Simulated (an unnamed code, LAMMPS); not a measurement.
## Liquid Si0.6C0.4 at 3700 K (146 atoms): cheaper and dearer calculations compared

Aim: see how far forces, energy and pressure of liquid Si0.6C0.4 at 3700 K (146 atoms) move when the settings change, and what each change costs. A setting counts as converged where the r.m.s. difference of forces stays under 1 % of the r.m.s. force.

Calculated with the unnamed code; Kohn-Sham DFT, PBE, PAW (set soft_2), plane waves.

## (1) The starting structure

The cell holds 146 atoms: 88 Si and 58 C. Cell: a = 12.174 Å, b = 12.174 Å, c = 12.174 Å, α = 90.0°, β = 90.0°, γ = 90.0°. 146 atoms (88 Si, 58 C) placed at random at 2.92 g/cm³, melted at 4500 K for 10 ps at fixed volume with the Erhart-Albe potential (Erhart and Albe, Phys. Rev. B 71, 035211 (2005)). Snapshot at the end of a hold of 5 ps at 3700 K and fixed volume.

What the set-up can't give: The network of bonds at the start is that of the classical potential that made the cell, and needn't be the one that DFT or experiment would give. Only the Γ point is sampled in the main run, in a cell whose shortest periodic width is 12 Å.

## (2) Making the structure

A classical potential supplies the starting structure, since it reaches far longer times than DFT.

This step: classical MD, Erhart-Albe potential (Erhart and Albe, Phys. Rev. B 71, 035211 (2005)) (LAMMPS 22 Jul 2025 - Update 4).

Contents of in.lmp:

```
# melt-quench of Si88C58
units metal
atom_style atomic
boundary p p p
region box block 0 12.1737 0 12.1737 0 12.1737
create_box 2 box
mass 1 28.0850   # Si
mass 2 12.0110   # C
create_atoms 1 random 88 270444 NULL overlap 1.66 maxtry 2000
create_atoms 2 random 58 270451 NULL overlap 1.66 maxtry 2000
pair_style tersoff
pair_coeff * * SiC_Erhart-Albe.tersoff Si C
neigh_modify delay 0 every 1 check yes
thermo_style custom step time temp pe press density
thermo_modify norm yes
timestep 0.0005
thermo 100
min_style cg
minimize 1e-4 1e-4 200 2000
reset_timestep 0
velocity all create 4500 270445 mom yes dist gaussian
fix lim all nve/limit 0.05
fix lan all langevin 4500 4500 0.05 270446 zero yes
thermo 500
run 1000 post no
unfix lim
unfix lan
thermo 3333
fix md all nvt temp 4500 4500 0.05
run 20000 post no
unfix md
thermo 2000
fix md all nvt temp 4500 3700 0.05
run 6000 post no
unfix md
compute msd all msd com yes
thermo 2500
fix md all nvt temp 3700 3700 0.05
run 10000 post no
print "== T3700: mean square displacement over the hold $(c_msd[4]:%.2f) A^2"
unfix md
uncompute msd
write_dump all custom T3700.dump id type xs ys zs modify sort id
```

Run with:

```console
> lmp -in in.lmp -log none -nocite
```

Numbers of over 12 decimals in the logs are rounded to 6 here.

Output:

```text
LAMMPS (22 Jul 2025 - Update 4)
Created orthogonal box = (0 0 0) to (12.1737 12.1737 12.1737)
Created 88 atoms
Created 58 atoms
   Step          Time           Temp          PotEng         Press         Density
         0   0              0             -1.2920845      966883.81      2.9159671
        37   0.0185         0             -4.5089484      184647.44      2.9159671
Minimization stats:
  Stopping criterion = energy tolerance
  Energy initial, next-to-last, final =
     -1.29208447741075  -4.50860808719135  -4.50894844815493
  Force two-norm initial, final = 246.65928 32.614092
  Iterations, force evaluations = 37 58
   Step          Time           Temp          PotEng         Press         Density
         0   0              4500          -4.5089484      234581.45      2.9159671
       500   0.25           4454.899      -4.4377296      343786.49      2.9159671
[... 6 lines left out ...]
      9999   4.9995         4470.5665     -4.6047607      276528.64      2.9159671
     13332   6.666          3839.3093     -4.6780083      244596.74      2.9159671
     16665   8.3325         4082.4686     -4.658103       269197.86      2.9159671
     19998   9.999          4019.4014     -4.6218099      289568.06      2.9159671
[... 1 line left out ...]
   Step          Time           Temp          PotEng         Press         Density
[... 5 lines left out ...]
   Step          Time           Temp          PotEng         Press         Density
[... 2 lines left out ...]
     30000   15             3426.2844     -4.7828917      248923.94      2.9159671
     32500   16.25          3537.7608     -4.7149514      263475.98      2.9159671
     35000   17.5           4065.3188     -4.7636436      325633.44      2.9159671
     37000   18.5           3759.9201     -4.8092597      206852.93      2.9159671
== T3700: mean square displacement over the hold 4.88 A^2
```

## (3) Plane-wave single point

The first run fixes the reference, at a cutoff of 420 eV.

Contents of input.yaml:

```yaml
crystal:
  lattice:
    - [12.1737, 0.0, 0.0]
    - [0.0, 12.1737, 0.0]
    - [0.0, 0.0, 12.1737]
  atoms:
    - { symbol: Si, position: [0.71478, 0.99215, 0.05567] }
    - { symbol: Si, position: [0.76851, 0.81539, 0.12836] }
    - { symbol: Si, position: [0.33109, 0.73298, 0.69391] }
    - { symbol: Si, position: [0.60454, 0.12765, 0.84981] }
    - { symbol: Si, position: [0.56172, 0.20419, 0.03176] }
    - { symbol: Si, position: [0.33121, 0.18104, 0.1074] }
    - { symbol: Si, position: [0.68008, 0.54546, 0.88603] }
    - { symbol: Si, position: [0.47602, 0.21981, 0.73436] }
    - { symbol: Si, position: [0.42505, 0.73744, 0.44031] }
    - { symbol: Si, position: [0.95714, 0.90676, 0.98083] }
    - { symbol: Si, position: [0.65204, 0.35297, 0.33739] }
    - { symbol: Si, position: [0.88844, 0.96641, 0.20501] }
    - { symbol: Si, position: [0.36388, 0.5088, 0.29912] }
    - { symbol: Si, position: [0.23638, 0.15688, 0.34412] }
    - { symbol: Si, position: [0.32894, 0.58598, 0.02927] }
    - { symbol: Si, position: [0.64904, 0.58298, 0.68941] }
    - { symbol: Si, position: [0.06393, 0.38174, 0.75003] }
    - { symbol: Si, position: [0.41442, 0.33304, 0.22573] }
    - { symbol: Si, position: [0.26885, 0.74014, 0.16497] }
    - { symbol: Si, position: [0.15056, 0.30041, 0.27887] }
    - { symbol: Si, position: [0.57308, 0.95236, 0.40759] }
    - { symbol: Si, position: [0.03158, 0.88675, 0.3844] }
    - { symbol: Si, position: [0.47015, 0.48132, 0.08836] }
    - { symbol: Si, position: [0.14227, 0.94129, 0.76658] }
    - { symbol: Si, position: [0.19486, 0.47386, 0.34579] }
    - { symbol: Si, position: [0.89228, 0.01884, 0.82992] }
    - { symbol: Si, position: [0.71457, 0.07349, 0.69089] }
    - { symbol: Si, position: [0.56827, 0.956, 0.60613] }
    - { symbol: Si, position: [0.02478, 0.32634, 0.41635] }
    - { symbol: Si, position: [0.45419, 0.92061, 0.25633] }
    - { symbol: Si, position: [0.48712, 0.16894, 0.32124] }
    - { symbol: Si, position: [0.59285, 0.3601, 0.15708] }
    [... 108 atom lines left out ...]
    - { symbol: C, position: [0.53127, 0.46225, 0.72372] }
    - { symbol: C, position: [0.4929, 0.40272, 0.94951] }
    - { symbol: C, position: [0.08729, 0.54423, 0.274] }
    - { symbol: C, position: [0.77311, 0.51065, 0.0061] }
    - { symbol: C, position: [0.1493, 0.69907, 0.08369] }
    - { symbol: C, position: [0.43105, 0.66359, 0.24059] }
kpoints:
  mp_grid: { grid: [1, 1, 1] }
hamiltonian:
  xc: pbe
scf:
  occupations: { method: fermi_dirac, width: 0.025 }
output:
  forces: true
  stress: true
  populations: true
  dos:
    method: { smearing: { sigma: 0.1 } }
    de: 0.1
    projected: { site_lists: { C: [C], Si: [Si] } }
  eigenvalues: true
  write_density: true
  write_potential: true
  volumetric_format: npy
  elf: true
```

Run with:

```console
> dft run input.yaml --threads 4 --pin off --max-ram 8192MiB --backend cpu --events-out ev --progress --plain --runs-dir out
```

Output:

```text
Engine: dft, aarch64-unknown-linux-gnu
Pseudopotentials: kind: paw
Pseudopotential: Si, paw, valence charge 4, recommended cutoff 420 eV (normal), Si.paw
Pseudopotential: C, paw, valence charge 4, recommended cutoff 420 eV (normal), C.paw
[... 5 lines on functional and potentials left out ...]
Crystal: 146 atoms, lattice volume = 1804.130 Å³
Basis set: ecut = 420 eV, 35273 PW (Γ), exchange–correlation on 180×180×180 points (8 copies of the dense FFT grid, shifted against one another)
Bands: 438, of which v1, the nominal top of the filled ones, is band 292 counted from 1 (291 counted from 0)
Symmetry: 1 space group operations
Space group: P1 (ITA 1), of the structure as read, at distance tolerance 1.2e-4 Å
k-points: 1
[... 5 lines on functional and potentials left out ...]
Initial density: superposition of atomic densities (neutral atoms: chi_scale 0, normalization atom), corrected by the library's trained network
Initial wavefunctions: pseudopotential atomic-orbital guess
Functional: x = pbe(κ = 0.804, μ = 0.219515), c = pbe(β = 0.066725)
SCF iter   1: F=—  HF=-70374.499927 eV  |F-HF|=—  |Δ(HF+E_count)|=         —  Δρ=8.48e-3  dr2=4.17e0  ethr=1.77e-3  ⟨swp⟩=6.0  Hψ=2052  notcnv=0  defer=44
preconditioner: auto → Kerker (q_TF=auto, 2.261 Å⁻¹)  [metal: Δε(μ)=0.037 eV  Ē_g=9.544 eV  σ=0.025 eV  W_gap=0.36  n_scr=364 (ndim 8)  ℏωp=21.1 eV  f_vac=0.000  D(μ)=44.07/eV (n_scr^D=256)]
SCF iter   2: F=—  HF=-70374.194239 eV  |F-HF|=—  |Δ(HF+E_count)|=   3.06e-1  Δρ=4.69e-3  dr2=1.59e0  ethr=7.15e-4  ⟨swp⟩=1.0  Hψ=504  notcnv=0  defer=73
SCF iter   3: F=—  HF=-70374.027105 eV  |F-HF|=—  |Δ(HF+E_count)|=   1.67e-1  Δρ=8.69e-4  dr2=3.59e-2  ethr=2.73e-4  ⟨swp⟩=3.0  Hψ=513  notcnv=0  defer=105
SCF iter   4: F=—  HF=-70374.023561 eV  |F-HF|=—  |Δ(HF+E_count)|=   3.54e-3  Δρ=2.71e-4  dr2=7.55e-3  ethr=6.15e-6  ⟨swp⟩=2.0  Hψ=536  notcnv=0  defer=118
SCF iter   5: F=—  HF=-70374.023121 eV  |F-HF|=—  |Δ(HF+E_count)|=   4.40e-4  Δρ=9.10e-5  dr2=6.02e-4  ethr=1.29e-6  ⟨swp⟩=2.0  Hψ=330  notcnv=0  defer=118
SCF iter   6: F=—  HF=-70374.023094 eV  |F-HF|=—  |Δ(HF+E_count)|=   2.76e-5  Δρ=2.90e-5  dr2=2.64e-5  ethr=1.03e-7  ⟨swp⟩=2.0  Hψ=539  notcnv=0  defer=118
SCF iter   7: F=—  HF=-70374.024780 eV  |F-HF|=—  |Δ(HF+E_count)|=   1.69e-3  Δρ=9.07e-6  dr2=3.96e-6  ethr=4.53e-9  ⟨swp⟩=2.0  Hψ=728  notcnv=0  defer=118
SCF iter   8: F=—  HF=-70374.024780 eV  |F-HF|=—  |Δ(HF+E_count)|=   1.32e-7  Δρ=2.50e-6  dr2=2.88e-7  ethr=6.79e-10  ⟨swp⟩=2.0  Hψ=614  notcnv=0  defer=118
SCF iter   9: F=-70374.024780 eV  HF=-70374.024780 eV  |F-HF|=7.48e-9  |Δ(HF+E_count)|=   1.76e-8  Δρ=6.83e-7  dr2=2.10e-8  ethr=1.71e-11  ⟨swp⟩=18.0  Hψ=3612  notcnv=0
SCF 1 converged in 9 iterations: F = -70374.024780 eV  dr2 = 2.10e-8
  greatest PAW one-centre occupation: 0.699 electrons in one spin orbital (limit 2), on the Si atom at site 83 (counted from 0), in its partial waves of l = 0
SCF converged after 9 iterations
Free energy (F): -70374.024780 eV
Harris-Foulkes:  -70374.024780 eV  (|F-HF|=7.48e-9)
Internal energy: -70373.914222 eV  (E = F + TS)
E sigma→0 (E₀):  -70373.969501 eV
Entropy (-TS):   -0.110558 eV (-0.757 meV/atom)
Fermi energy:    9.428852 eV
--- Per-component energies (eV) ---
  E_band       = 1604.421032
  E_kinetic    = 8820.355707
  E_local      = -9805.574011  (includes V_loc(G=0)·N_el)
  E_nonlocal   = 3832.620992
  E_hartree    = 3474.692855
  E_xc         = -7694.669662
  E_vxc        = -7636.567370  (∫ρ·V_xc dr)
  E_paw        = -50836.398518  (= ΣΔE_a)
  E_vpaw       = -555.799393  (= ΣTr[D̂ρ^β])
  E_aug_tail   = 0.000961  (compensation charges beyond the density's cutoff)
  E_ewald      = -18164.942544
  E_smearing   = -0.110558  (= −TS)
  E_closure    = 0.000000  (closes the sum)
  Σ components = -70374.024780   (vs F -70374.024780, Δ=0.00e0)
--- Forces (eV/Å), atoms counted from 1 ---
  atom   1  Si    -0.11930913    -1.26333841    -4.32930007
  atom   2  Si    -0.30687413    -0.50355208    -0.04067236
  atom   3  Si     1.03907167    -0.30056091     1.01616691
  atom   4  Si     0.55904368    -0.20958294    -0.58810218
  atom   5  Si     0.22755149    -0.68856792     0.35453906
  atom   6  Si    -1.03583508     1.87614875     1.14652111
  atom   7  Si     0.27833489    -2.24359949    -0.19206572
  atom   8  Si    -1.92442144    -0.34269878     1.40028941
  atom   9  Si    -2.18029092     0.75884352    -0.32570423
  atom  10  Si     0.14538713    -1.27069938    -0.67267284
  atom  11  Si    -1.39861584    -0.61949116     1.58065500
  atom  12  Si     1.29849530     0.73417981     0.91542749
  atom  13  Si     2.17292110     1.90807121    -1.37083951
  atom  14  Si     2.52065032    -1.65278635     0.11224947
[...]
atom 145  C     -1.27706534     0.00818298    -1.88981476
  atom 146  C      0.69944908    -0.49937892    -0.60905103
  max |Σ_I F_I| component: 5.47e-5 eV/Å
--- Stress (GPa, compression-positive) ---
        4.282413       1.791742       0.846988
        1.791742       4.773753       1.076470
        0.846988       1.076469       3.710421
  P = ⅓ Tr σ = 4.2555 GPa (42.555 kbar)
--- Band table (eV) ---
  k-point 0: bands = ["-8.6128", "-7.9122", "-7.7509", "-7.6501", [... 422 levels ...], "14.4898", "14.5189", "14.5483", "14.5738", "14.6273", "14.6600", "14.6880", "14.7381", "14.7521", "14.7857", "14.8387", "14.8582"]
--- Löwdin populations: 146 sites ---
  site symbol       q [e]
     0     Si      3.5955
     1     Si      3.6846
     2     Si      3.5595
[...]
145      C      4.2279
  spilling = 0.013976 (of n_electrons = 584.000000)
```

Wall time 45 s (4 threads of Arm Neoverse V1, shared host); peak memory 2.4 GiB.

Read from the output:

```
free energy                             : -70374.0248 eV
free energy per atom                    : -482.0139 eV/atom
SCF cycles                              : 9
pressure                                : 4.256 GPa
r.m.s. force component                  : 1.594 eV/Å
longest force                           : 6.895 eV/Å
Fermi energy                            : 9.429 eV
levels partly filled by over 2 per cent : 5
spilling of the projection              : 0.01398
```

The r.m.s. force component of 1.6 eV/Å and the pressure of 4.3 GPa set the scale for the differences below.

## (4) Support functions low

With localised support functions most steps grow linearly with size, though the diagonalisation grows faster unless the density matrix is cut; this run measures error and cost at this size.

This step: Kohn-Sham DFT, PBE, PAW (set soft_2), localised support functions (low) (unnamed code).

input.yaml, the sections that differ from step 3:

```yaml
scf:
  occupations: { method: fermi_dirac, width: 0.025 }
  eigensolver: { kind: { support_functions: { accuracy: low } } }
  max_iter: 150
output:
  forces: true
  stress: true
  populations: true
  dos:
    method: { smearing: { sigma: 0.15 } }
    de: 0.1
    projected: { site_lists: { C: [C], Si: [Si] } }
  eigenvalues: true
# crystal, kpoints, hamiltonian: as in step 3
```

Output:

```text
Warning: scf.eigensolver.kind.support_functions: disabling space-group detection — the functions' gradient is summed over unrotated k-points, so no spatial operation reduces the k-mesh or symmetrises the density; time reversal is kept, so that k and −k are solved as one point where they differ and the mesh holds both, and exact exchange and, on two spinor components, a DFT+U term hold to it where the run has them: [...]
settings of this run that can trade accuracy for cost: scf.eigensolver.kind.support_functions; scf.eigensolver.kind.support_functions.accuracy: low [...]
[...]
Crystal: 146 atoms, lattice volume = 1804.130 Å³
Basis set: ecut = 420 eV, 35273 PW (Γ), exchange–correlation on 180×180×180 points (8 copies of the dense FFT grid, shifted against one another)
Bands: 351, of which v1, the nominal top of the filled ones, is band 292 counted from 1 (291 counted from 0)
Symmetry: 1 space group operations
k-points: 1
[...]
SCF iter   1: F=—  HF=-70364.805650 eV  |F-HF|=—  |Δ(HF+E_count)|=         —  Δρ=8.53e-2  dr2=4.31e2  ethr=1.00e-1
[...]
SCF iter  10: F=—  HF=-70374.171593 eV  |F-HF|=—  |Δ(HF+E_count)|=   1.08e-2  Δρ=4.38e-5  dr2=6.39e-5  ethr=5.18e-8  κ⁻¹=8.5e-6(r=7)
SCF iter  11: F=-70374.175293 eV  HF=-70374.175301 eV  |F-HF|=8.82e-6  |Δ(HF+E_count)|=   3.71e-3  Δρ=2.28e-5  dr2=1.95e-5  ethr=1.09e-8
SCF 1 converged in 11 iterations: F = -70374.236788 eV  dr2 = 1.95e-5
[...]
output.dos: on the support functions the solved levels are converged up to 1.428 eV from the Fermi level, so that the curves end at 0.609 eV, below the run's highest bands: a larger scf.n_extra_bands or scf.max_iter (beside forces or a stress its default or more) can extend them
SCF converged after 11 iterations
Stability not checked: this state was not tested for a lower state beside it, because the mixer in use, unlike msr1, does not test its closes by its own steps (another_mixer; see scf.mixing.algorithm and scf.lower_state_search)
Free energy (F): -70374.236788 eV
[...]
Internal energy: -70374.126744 eV  (E = F + TS)
E sigma→0 (E₀):  -70374.181766 eV
Entropy (-TS):   -0.110045 eV (-0.754 meV/atom)
Fermi energy:    9.429214 eV
[...]
Σ components = -70374.236788   (vs F -70374.236788, Δ=0.00e0)
--- Forces (eV/Å), atoms counted from 1 ---
  atom   1  Si    -0.11948826    -1.26334007    -4.32940492
  atom   2  Si    -0.30696673    -0.50376210    -0.04044528
  atom   3  Si     1.03936161    -0.30112706     1.01654426
  atom   4  Si     0.55870830    -0.20978698    -0.58829974
[...]
atom 146  C      0.70059017    -0.50119974    -0.60880417
  max |Σ_I F_I| component: 5.88e-3 eV/Å
--- Stress (GPa, compression-positive) ---
        4.279061       1.792758       0.847193
        1.792764       4.768957       1.076193
        0.847190       1.076194       3.705288
  P = ⅓ Tr σ = 4.2511 GPa (42.511 kbar)
--- Band table (eV) ---
[...]
--- Löwdin populations: 146 sites ---
  site symbol       q [e]
     0     Si      3.5955
     1     Si      3.6847
     2     Si      3.5595
[...]
145      C      4.2280
  spilling = 0.013981 (of n_electrons = 584.000000)
[...]
```

It took 2.5 min on 4 threads; peak memory 2.9 GiB; 9.9 min of CPU time.

The program notes that the band table was not solved further than the SCF left it and it switched symmetry off.

Keys that differ from the reference: support_functions.accuracy = "low" and scf.max_iter = 150.

Forces differ from the reference by 0.95 meV/Å r.m.s., 0.059 % of their size, well within a tolerance of 1 %; the energy by -1.5 meV/atom. It took 2.5 min and 11 cycles; the reference's time can't be set against it, since the two runs asked for unlike analyses.

(Continued in part 2 of 3.)

[Logs are printed without paths, hosts, clocks, repeated set-up lines and the standing remarks that a program may print on its own settings, such as how far it seeks lower states.]

[Hosts, paths, dates, database ids (printed as entryN), source tags and the programs' standing remarks are cut or masked in the printed files.]
